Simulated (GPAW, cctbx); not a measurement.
# How far are the atoms of Ni5HgN from free atoms?

Question: by how much does bonding change the X-ray structure factors of Ni5HgN, how firmly does DFT give the change, and what does a routine refinement make of it?

The cell comes from substitution in a known structure type and wasn't matched to any measured phase. All numbers below are calculated.

### 1. Relax the structure

The density hangs on the geometry, so cell and atoms are relaxed first, with the symmetry held. The cutoff is set higher than for the density because stress converges slowly with plane waves.

Settings: GPAW 26.7.0, PBE, 900 eV, 5×5×3 k-points (along the axes of the calculation cell), Fermi–Dirac width 0.1 eV, spin-polarised, BFGS to 0.03 eV/Å.

```text
cell
1.0
     3.540000000    0.000000000    0.000000000
     0.000000000    3.540000000    0.000000000
     0.000000000    0.000000000    6.213000000
Hg Ni N
1 5 1
Direct
0.000000000 0.000000000 0.000000000
0.500000000 0.000000000 0.301000000
0.500000000 0.000000000 0.699000000
0.000000000 0.500000000 0.699000000
0.000000000 0.500000000 0.301000000
0.500000000 0.500000000 0.000000000
0.500000000 0.500000000 0.500000000
```

```console
$ OMP_NUM_THREADS=1 mpirun -n 4 gpaw python run.py > gpaw.log
```

```text
BFGS:    0      -42.769974        1.509763
BFGS:    1      -42.911238        1.161683
BFGS:    2      -43.132655        0.754948
BFGS:    3      -43.144208        0.682945
...
BFGS:   10      -43.207240        0.096746
BFGS:   11      -43.208510        0.038685
BFGS:   12      -43.208685        0.005299
cell  3.5607 3.5607 6.4672  90.00 90.00 90.00
volume 81.996 A^3, largest force 0.005 eV/A, largest stress 0.02 GPa
```

After 12 steps the volume has changed by +5.3 % and the energy by -0.439 eV; the largest stress left is 0.02 GPa. It took 12 min on 4 cores of Arm Neoverse V1 (shared host), peak memory 1.6 GiB.

Relaxed structure: P4/mmm (no. 123), a = 3.5607 Å, b = 3.5607 Å, c = 6.4672 Å, α = 90.00°, β = 90.00°, γ = 90.00°.

| atom | mult. | x | y | z |
| --- | --- | --- | --- | --- |
| Hg1 | 1 | 0 | 0 | 0 |
| Ni1 | 4 | 1/2 | 0 | 0.3174 |
| Ni2 | 1 | 1/2 | 1/2 | 0 |
| N1 | 1 | 1/2 | 1/2 | 1/2 |

### 2. Density and charge transfer

X-rays see the whole electron density, so the PAW density is rebuilt with its core regions. Subtracting spherical free atoms from the same code cancels the cores and leaves the deformation density Δρ, the part due to bonding.

Settings: PBE, 550 eV, 7×7×4 k-points (along the axes of the calculation cell), Fermi–Dirac width 0.1 eV, spin-polarised; primitive cell of 7 atoms.

```console
$ OMP_NUM_THREADS=1 mpirun -n 4 gpaw python run.py > gpaw.log
```

```text
|iter:   1|       0s |  -44.760314 | +0.59 |       |  +7.5047|
|iter:   2|       4s |  -43.149511 | -0.92 | -1.00 |  +7.2882|
|iter:   3|       9s |  -44.957691 | -1.05 | -1.10 |  +6.1295|
...
|iter:  20|      86s |  -42.776090c| -6.71 | -4.15c|  -0.0009|
|iter:  21|      91s |  -42.776089c| -7.25 | -4.76c|  -0.0026|
|iter:  22|      95s |  -42.776088c| -8.06c| -5.14c|  -0.0007|
```

```text
grid (40, 40, 70)  electrons 227.000  moved by bonding 1.135 e
deformation density beyond 0.5 A of the nuclei: max 0.335, min -0.114 e/A^3
atom        x       y       z   Voronoi charge  moment
Hg1    0.0000  0.0000  0.0000      0.417      -0.00
Ni2    0.5000  0.0000  0.3174     -0.029      -0.00
Ni3    0.5000  0.0000  0.6826     -0.029      -0.00
Ni4    0.0000  0.5000  0.6826     -0.029      -0.00
Ni5    0.0000  0.5000  0.3174     -0.029      -0.00
Ni6    0.5000  0.5000  0.0000     -0.183      -0.00
N 7    0.5000  0.5000  0.5000     -0.117       0.00
mean inner potential of superposed free atoms 26.025 V
total magnetic moment -0.001 muB
```

Deformation density in a plane through the shortest contact of the Ni atom at the origin, in 0.01 e/Å³ (clipped at ±99); x from -1.6 to 3.7 Å, y from 2.4 down to -2.4 Å:

```text
  5   5   .  -1   2   1  -4   8   .   5  -2   0   1  -1   8   .
  5   .   .   .   4   4  -4   .   .   .   0  -1   0   0   0   4
  4   0   .   3   4   2  -4   3   .  19  -1  -3  -2  -1  -1   0
  0   1   3   6   4   0   0  -1  -4  -4  -1  -1  -2  -2  -1   0
 -2  -2   0  -2  -5  -3   0   1   1   5   5   2   1  -1  -2  -3
 -1  -2  -4   3   .   .   0  -2   4   5   .   .   1   3  -3   3
  0   0  -3   2   .   .   3  -3   6   4   .   .   4   6  -3   3
  0   1  -1   0   .   .   3  -3   3   1   .   .   5   4  -2   0
  0   1   0  -2  -2  -3  -3  -2  -1   1   2   5   5   1   1   0
  0   0   0   0   1   1   0  -1  -2  -2  -1  -1  -4  -4  -1   0
  0   0   0   0   1   1   0  -1  -1  -2  -3  -1  19   .   3  -4
  0   0   0   0   0   2   4   0   0   0  -1   0   .   .   .  -4
  0   0   0  -1  15   .   .   9  -1   1   0  -2   5   .   8  -4
```

Atoms in or within 0.15 Å of the plane: Ni (3.0, -2.0), Ni (0.0, 0.0), Ni (1.3, 2.0), N (2.1, 0.0), N (-0.8, 2.0) Å. Dots mark points within about 0.45 Å of a nucleus; large values next to them are atomic features.

N gains most (-0.12 e) and Hg loses most (+0.42 e), in averages over each element's sites; N is the most electronegative element, but the order of the others doesn't follow electronegativity. Such charges fall far short of formal ones, since overlapping free atoms already put density on their neighbours. Along the shortest contact from the Ni atom at the map's origin, Ni–N at 2.14 Å, Δρ is +0.02 e/Å³ at the midpoint and highest, +0.06, 1.30 Å from Ni (points within 0.5 Å of a nucleus left out): little sits at the middle, as in a polar contact, whose build-up shifts to the more electronegative atom. At the midpoints of other shortest contacts it is +0.01 (Ni–Ni, 2.36 Å) and +0.01 (Hg–Ni, 2.52 Å) e/Å³. Point values carry grid noise of about 0.01 e/Å³. The moments given at the start die out. The run needed 22 iterations, 1.9 min.

### 3. From the density to structure factors

The Fourier components of Δρ, added to those of the free atoms, give the static X-ray structure factors; the Mott–Bethe relation turns them into the Fourier components V of the potential that fast electrons feel.

```text
static structure factors of the conventional cell: F in electrons, V (Mott-Bethe) in volts
   h  k  l      d  |F| table  |F| free   |F| DFT   change   |V| free  |V| DFT  change %
   0  0  1  6.4672    53.926    53.914    53.753   -0.161     2.495    2.871     15.1
   1  0  0  3.5607    43.110    43.123    42.675   -0.448     1.330    1.648     23.9
   0  0  2  3.2336    37.878    37.859    37.502   -0.358     1.729    1.938     12.1
   1  0  1  3.1192    52.975    52.957    52.745   -0.212     3.286    3.402      3.5
   1  1  0  2.5178     6.146     6.351     6.000   -0.351     1.187    1.063    -10.5
   1  0  2  2.3938    41.064    41.155    40.749   -0.406     1.232    1.362     10.6
   1  1  1  2.3463   119.946   119.689   119.741    0.052     8.410    8.394     -0.2
   0  0  3  2.1557   162.730   162.164   162.300    0.136    11.902   11.867     -0.3
   1  1  2  1.9866   141.907   141.408   141.631    0.223    10.540   10.491     -0.5
   1  0  3  1.8441    46.247    46.304    46.298   -0.006     2.413    2.415      0.0
   2  0  0  1.7804   161.780   161.102   161.335    0.233    11.676   11.635     -0.4
   2  0  1  1.7165    45.311    45.309    45.196   -0.112     1.593    1.612      1.2
   1  1  3  1.6375     4.400     4.627     4.525   -0.101     1.590    1.575     -1.0
   0  0  4  1.6168    72.019    71.882    71.947    0.065     4.294    4.285     -0.2
```

The largest X-ray change is -0.45 e on 100, 1.0 % of |F|. For electrons V goes as (Z − F)/g², so a change of F counts against Z − F, which is small at low angle and wherever the atoms' terms cancel: |V| of 100 moves by +23.9 % (1.33 to 1.65 V) against -1.0 % in |F|. The last three rows change by 0.11 e or less, against 0.45 e at the top: the effect is concentrated at low angle. The tabulated Hartree–Fock atoms differ from the free DFT atoms by up to 0.68 e, so the choice of reference atom matters too.

### 4. How cheap can the run be?

Cutoff and k-mesh: one is changed at a time, to find what the result needs.

| run | ΔF 100 (e) | ΔF 102 (e) | ΔF 002 (e) | q(N) (e) | moved (e) | time |
| --- | --- | --- | --- | --- | --- | --- |
| 550 eV 7×7×4 | -0.448 | -0.406 | -0.358 | -0.117 | 1.135 | 1.9 min |
| 250 eV 7×7×4 | -0.339 | -0.253 | -0.478 | +0.017 | 1.207 | 40 s |
| 350 eV 7×7×4 | -0.412 | -0.354 | -0.395 | -0.086 | 1.165 | 62 s |
| 750 eV 7×7×4 | -0.451 | -0.411 | -0.354 | -0.121 | 1.128 | 3.2 min |
| 550 eV 2×2×1 | -0.469 | -0.383 | -0.281 | -0.142 | 1.263 | 22 s |
| 550 eV 4×4×2 | -0.448 | -0.405 | -0.348 | -0.117 | 1.143 | 52 s |

Within 0.01 e of the base on all three: 750 eV 7×7×4. The largest error, 0.153 e, comes with 250 eV 7×7×4. The moved charge is off by up to 11 % among these runs. Times are from shared hosts.

### 5. What a spherical-atom refinement makes of it

Routine crystallography fits spherical atoms. To see the bias, intensities are simulated from tabulated atoms plus the DFT change ΔF, so that bonding alone can misfit (3748 reflections of the full sphere, merged to the counts below, to 0.45 Å, 1.5 % proportional noise plus counting noise, assumed isotropic U as listed, Δρ smeared by the mean U) and refined with cctbx over different ranges.

| range | data | R1 | GooF | U Hg1 (true 0.0069) | U Ni1 (true 0.0104) | U Ni2 (true 0.0104) | U N1 (true 0.0154) | largest shift (Å) | Δρ max, min (e/Å³) |
| --- | --- | --- | --- | --- | --- | --- | --- | --- | --- |
| all data | 331 | 0.0045 | 1.07 | 0.0069 | 0.0104 | 0.0104 | 0.0150 | 0.0002 | 0.55, -0.51 |
| low resolution, d > 0.84 | 65 | 0.0041 | 1.24 | 0.0069 | 0.0104 | 0.0104 | 0.0149 | 0.0005 | 0.25, -0.31 |
| high order, d < 0.75 | 245 | 0.0045 | 1.00 | 0.0069 | 0.0104 | 0.0103 | 0.0149 | 0.0001 | 0.42, -0.39 |
| occupancies free, d > 0.7 | 104 | 0.0033 | 1.05 | 0.0070 | 0.0108 | 0.0110 | 0.0155 | 0.0004 | 0.16, -0.23 |

With all data GooF is 1.07, so at this noise the bonding hardly shows; the top residual peak lies 0.47 Å from Ni and 2.01 Å from N. No U is off by more than 3 s.u. at low resolution. With Hg1 held at 1 and the scale free, the other occupancies refine to Ni1 1.008(0.002), Ni2 1.010(0.003) and N1 1.001(0.015), on sites that are all full: they absorb part of the misfit, and only ratios to the fixed site mean anything.

### 6. Answer

Bonding moves 1.14 e in the primitive cell of Ni5HgN and changes the structure factors of the conventional cell in the table above by at most 0.45 e (100, 1.0 %), and among reflections above 2 % of the strongest by up to 5.5 % (110). The shortest bond, Ni–N, has Δρ = +0.02 e/Å³ at its midpoint, low for a shared bond; with the charge transfer this is a polar contact. Within 0.01 e of the base on all three: 750 eV 7×7×4. The largest error, 0.153 e, comes with 250 eV 7×7×4. The moved charge is off by up to 11 % among these runs. With all data GooF is 1.07, so at this noise the bonding hardly shows. Limits: static density, frozen cores, no spin–orbit coupling; no Hubbard U on Ni.

[Outputs are excerpts: Python notices, other lines and further rows are left out; steps that failed or that the build refused (PBEsol, TPSS) are not shown.]

[Logs are printed without paths, hosts, clocks, repeated set-up lines and the standing remarks that a program may print on its own settings, such as how far it seeks lower states.]
